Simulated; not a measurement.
# Mg on Mo(110): change of the work function

How does Mg on the hollow site change the work function of Mo(110) as the layer fills?

Program: an electronic-structure code. Level of theory: plane-wave DFT, PBE, built-in PAW. Results are calculated unless marked as measured.

Most raw output is cut from this account.

## 1. Starting point

The cell holds 4 atoms: 4 Mo. Cell: a = 2.728 Å, b = 2.728 Å, c = 24.682 Å, α = 90.0°, β = 90.0°, γ = 70.5°. Vacuum lies along c.

## 2. The clean slab

The bare slab comes first, as the zero from which every change is counted. The two lowest layers are held at bulk places and the upper ones relax. The dipole correction removes the false field that a one-sided slab makes across the periodic vacuum, so each face gets a flat vacuum level of its own.

Contents of input.yaml:

```yaml
crystal:
  lattice:
    - [2.2273863607, -1.575, 0.0]
    - [2.2273863607, 1.575, 0.0]
    - [0.0, 0.0, 24.6821590822]
  atoms:
    - { symbol: Mo, position: [0.0, 0.0, 0.3646358477] }
    - { symbol: Mo, position: [0.5, 0.5, 0.4548786159] }
    - { symbol: Mo, position: [0.0, 0.0, 0.5451213841] }
    - { symbol: Mo, position: [0.5, 0.5, 0.6353641523] }
kpoints:
  mp_grid: { grid: [12, 12, 1] }
hamiltonian:
  xc: pbe
scf:
  occupations: { method: fermi_dirac, width: 0.1 }
  convergence: { dr2_threshold: 1.0e-08 }
efield:
  axis: 3
  dipole_correction: true
  ramp_position: 0.97
  ramp_width: 0.06
relax:
  f_tol: 0.02
  max_steps: 60
  constraints: [{ sites: [0, 1] }]
output:
  write_potential: true
  write_density: true
  volumetric_format: npy
```

Command:

```sh
> dft run input.yaml --threads 4 --pin off --max-ram 16384MiB --backend cpu --events-out ev --progress --plain --runs-dir out
```

Elapsed: 41 s, on 4 threads of Intel Xeon Platinum 8259CL at 2.50GHz (Skylake/Cascade Lake), shared host; peak memory 0.67 GiB; 2.3 min of CPU time.

The steps of the relaxation:

| step | energy less that of the first step (eV) | largest force component (eV/Å) |
| --- | --- | --- |
| 1 | 0.0000 | 0.6071 |
| 2 | 0.0156 | 0.8030 |
| 3 | -0.0210 | 0.1718 |
| 4 | -0.0224 | 0.0062 |

Relaxation step 2 was tried and not accepted.

Forces are held to the 4 operations that the run works with; a distortion that breaks them can't arise in this run.

The atoms that moved most (Å):

| atom | dx | dy | dz | length |
| --- | --- | --- | --- | --- |
| Mo4 | 0.000 | 0.000 | -0.059 | 0.059 |
| Mo3 | 0.000 | 0.000 | 0.022 | 0.022 |

Final coordinates:

```cif
data_structure
_symmetry_space_group_name_H-M 'P 1'
_symmetry_Int_Tables_number 1
_cell_length_a 2.7280
_cell_length_b 2.7280
_cell_length_c 24.6822
_cell_angle_alpha 90.000
_cell_angle_beta 90.000
_cell_angle_gamma 70.529
_cell_volume 173.18
loop_
_atom_site_label
_atom_site_type_symbol
_atom_site_fract_x
_atom_site_fract_y
_atom_site_fract_z
_atom_site_occupancy
Mo1 Mo 0.00000 0.00000 0.36464 1
Mo2 Mo 0.50000 0.50000 0.45488 1
Mo3 Mo 0.00000 0.00000 0.54602 1
Mo4 Mo 0.50000 0.50000 0.63297 1
```

Numbers from this step:

```
energy at zero smearing        : -19821.6053 eV
work function, upper face      : 4.598 eV
work function, lower face      : 4.696 eV
dipole along the normal        : 0.003789 e·Å
step between the vacuum levels : -0.09771 eV
```

Running mean over 2.227 Å of the planar mean; the ramp of the sawtooth is left out. The electron's electrostatic potential energy less the Fermi level by z:

z (Å), electron's electrostatic potential energy less the Fermi level (eV) and a bar from the least value:
```
      3.5        4.7 ##############################
      4.0        4.7 ##############################
      4.5        4.7 ##############################
      5.0        4.7 ##############################
      5.5        4.7 ##############################
      6.0        4.6 ##############################
      6.5        4.2 #############################
      7.0        3.2 ############################
      7.5       -0.1 ######################
      8.0       -6.0 #############
      8.5      -10.8 #####
      9.0      -12.4 ##
      9.5      -12.6 ##
     10.0      -12.7 ##
     10.5      -12.8 #
     11.0      -12.9 #
     11.5      -12.9 #
     12.0      -12.7 ##
     12.5      -12.7 ##
     13.0      -12.8 #
     13.5      -13.0 #
     14.0      -13.4 
     14.5      -13.7 
     15.0      -13.3 #
     15.5      -12.7 ##
     16.0      -11.5 ####
     16.5       -7.5 ##########
     17.0       -1.5 ####################
     17.5        2.6 ###########################
     18.0        4.0 #############################
     18.5        4.4 ##############################
     19.0        4.5 ##############################
     19.5        4.6 ##############################
     20.0        4.6 ##############################
     20.5        4.6 ##############################
     21.0        4.6 ##############################
     21.5        4.6 ##############################
```

The relaxation took 4 steps and lowered the energy by 0.022 eV; the largest force on the free atoms ends at 0.0062 eV/Å.

The work function of the upper face is 4.60 eV.

## 3. The covered slab, k-mesh 4×4×1, coverage 0.111 ML

System of this step: Mg/Mo(110). The cell holds 37 atoms: 36 Mo and 1 Mg. Its edges and angles: a = 8.184 Å, b = 8.184 Å, c = 27.257 Å, α = 90.0°, β = 90.0°, γ = 70.5°. Vacuum lies along c.

The clean slab as it ended is repeated in the plane and the adsorbate is set on one face; the cell's size fixes the coverage, and the k-mesh shrinks with it to keep the sampling density about even. Adsorbate and upper layers relax, since the dipole depends on the height.

Contents of input.yaml:

```yaml
crystal:
  lattice:
    - [6.6821590821, -4.725, 0.0]
    - [6.6821590821, 4.725, 0.0]
    - [0.0, 0.0, 27.2572421875]
  atoms:
    - { symbol: Mo, position: [0.0, 0.0, 0.330187476] }
    - { symbol: Mo, position: [0.1666666667, 0.1666666667, 0.4119047071] }
    - { symbol: Mo, position: [0.0, 0.0, 0.4944376262] }
    - { symbol: Mo, position: [0.1666666667, 0.1666666667, 0.5731745622] }
    - { symbol: Mo, position: [0.0, 0.3333333333, 0.330187476] }
    - { symbol: Mo, position: [0.1666666667, 0.5, 0.4119047071] }
    - { symbol: Mo, position: [0.0, 0.3333333333, 0.4944376262] }
    - { symbol: Mo, position: [0.1666666667, 0.5, 0.5731745622] }
[... 25 atom lines left out ...]
    - { symbol: Mo, position: [0.8333333333, 0.8333333333, 0.4119047071] }
    - { symbol: Mo, position: [0.6666666667, 0.6666666667, 0.4944376262] }
    - { symbol: Mo, position: [0.8333333333, 0.8333333333, 0.5731745622] }
    - { symbol: Mg, position: [0.28, 0.28, 0.669812524] }
kpoints:
  mp_grid: { grid: [4, 4, 1] }
hamiltonian:
  xc: pbe
scf:
  occupations: { method: fermi_dirac, width: 0.1 }
  convergence: { dr2_threshold: 1.0e-08 }
efield:
  axis: 3
  dipole_correction: true
  ramp_position: 0.97
  ramp_width: 0.06
relax:
  f_tol: 0.02
  max_steps: 60
  constraints:
    - { sites: [0, 1, 4, 5, 8, 9, 12, 13, 16, 17, 20, 21, 24, 25, 28, 29, 32, 33] }
output:
  write_potential: true
  write_density: true
  volumetric_format: npy
```

It took 20 min on 4 threads; peak memory 9.8 GiB; 76 min of CPU time.

Step by step:

| step | energy less that of the first step (eV) | largest force component (eV/Å) |
| --- | --- | --- |
| 1 | 0.0000 | 0.8862 |
| 2 | -0.1387 | 0.5865 |
| 3 | -0.2073 | 0.2136 |
| 4 | -0.2433 | 0.1228 |
| 5 | -0.2612 | 0.0692 |
| 6 | -0.2668 | 0.0421 |
| 7 | -0.2673 | 0.0098 |

The run keeps the 2 symmetry operations that it works with, so distortions that break them were not tested.

The atoms that moved most (Å):

| atom | dx | dy | dz | length |
| --- | --- | --- | --- | --- |
| Mg37 | 0.707 | 0.000 | -0.364 | 0.795 |
| Mo20 | -0.006 | 0.000 | 0.042 | 0.043 |
| Mo4 | 0.005 | 0.000 | 0.042 | 0.042 |
| Mo16 | 0.000 | -0.028 | -0.016 | 0.032 |
| Mo8 | 0.000 | 0.028 | -0.016 | 0.032 |
| Mo24 | -0.009 | 0.004 | 0.020 | 0.023 |
| Mo32 | -0.009 | -0.004 | 0.020 | 0.023 |
| Mo28 | 0.009 | 0.004 | 0.020 | 0.022 |

The relaxed structure:

```xyz
37
Lattice="6.6822 -4.7250 0.0000 6.6822 4.7250 0.0000 0.0000 0.0000 27.2572" Properties=species:S:1:pos:R:3
Mo    0.0000    0.0000    9.0000
Mo    2.2274    0.0000   11.2274
Mo    0.0081    0.0000   13.4836
Mo    2.2319    0.0000   15.6650
Mo    2.2274    1.5750    9.0000
Mo    4.4548    1.5750   11.2274
Mo    2.2177    1.5806   13.4701
Mo    4.4547    1.6032   15.6070
Mo    4.4548    3.1500    9.0000
Mo    6.6822    3.1500   11.2274
Mo    4.4547    3.1579   13.4679
Mo    6.6914    3.1462   15.6433
Mo    2.2274   -1.5750    9.0000
Mo    4.4548   -1.5750   11.2274
Mo    2.2177   -1.5806   13.4701
Mo    4.4547   -1.6032   15.6070
Mo    4.4548    0.0000    9.0000
Mo    6.6822    0.0000   11.2274
Mo    4.4544    0.0000   13.4670
Mo    6.6761    0.0000   15.6654
Mo    6.6822    1.5750    9.0000
Mo    8.9095    1.5750   11.2274
Mo    6.6915    1.5805   13.4702
Mo    8.9002    1.5786   15.6433
Mo    4.4548   -3.1500    9.0000
Mo    6.6822   -3.1500   11.2274
Mo    4.4547   -3.1579   13.4679
Mo    6.6914   -3.1462   15.6433
Mo    6.6822   -1.5750    9.0000
Mo    8.9095   -1.5750   11.2274
Mo    6.6915   -1.5805   13.4702
Mo    8.9002   -1.5786   15.6433
Mo    8.9095    0.0000    9.0000
Mo   11.1369    0.0000   11.2274
Mo    8.9012    0.0000   13.4837
Mo   11.1367    0.0000   15.6160
Mg    4.4490    0.0000   17.8932
```

This step gave:

- energy at zero smearing: -180318.6371 eV
- work function, upper face: 3.663 eV
- work function, lower face: 4.655 eV
- dipole along the normal: 0.3463 e·Å
- step between the vacuum levels: -0.9922 eV

Running mean over 2.227 Å of the planar mean; the ramp of the sawtooth is left out. Electron's electrostatic potential energy less the Fermi level against z:

z (Å), electron's electrostatic potential energy less the Fermi level (eV) and a bar from the least value:
```
      3.5        4.7 ##############################
      4.0        4.7 ##############################
      4.5        4.7 ##############################
      5.0        4.6 ##############################
      5.5        4.6 ##############################
      6.0        4.5 ##############################
      6.5        4.2 #############################
      7.0        3.2 ############################
      7.5       -0.1 ######################
      8.0       -6.0 ############
      8.5      -10.8 ####
      9.0      -12.4 ##
      9.5      -12.6 #
     10.0      -12.7 #
     10.5      -12.8 #
     11.0      -12.9 #
     11.5      -12.9 #
     12.0      -12.8 #
     12.5      -12.7 #
     13.0      -12.8 #
     13.5      -13.0 #
     14.0      -13.3 
     14.5      -13.5 
     15.0      -13.2 
     15.5      -12.7 #
     16.0      -11.6 ###
     16.5       -7.9 #########
     17.0       -2.5 ##################
     17.5        1.3 ########################
     18.0        2.5 ##########################
     18.5        2.8 ###########################
     19.0        3.1 ###########################
     19.5        3.5 ############################
     20.0        3.6 ############################
     20.5        3.6 ############################
     21.0        3.7 ############################
     21.5        3.7 ############################
     22.0        3.7 ############################
     22.5        3.7 ############################
     23.0        3.7 ############################
     23.5        3.7 ############################
     24.0        3.7 ############################
```

The relaxation took 7 steps and lowered the energy by 0.27 eV; the largest force on the free atoms ends at 0.0098 eV/Å.

The covered face has 3.66 eV, -0.94 eV against the clean one; the bare back face has moved by -0.04 eV, a measure of how thin the slab is.

[end of part 1 of 2]

[Logs are printed without paths, hosts, clocks, repeated set-up lines and the standing remarks that a program may print on its own settings, such as how far it seeks lower states.]

[Hosts, paths, dates, database ids (printed as entryN), source tags and the programs' standing remarks are cut or masked in the printed files.]

[Maps of the electrostatic potential energy from the program leave out the sawtooth potential of an applied field or a dipole correction, so their vacuum need not be flat; planar profiles and work functions include it.]
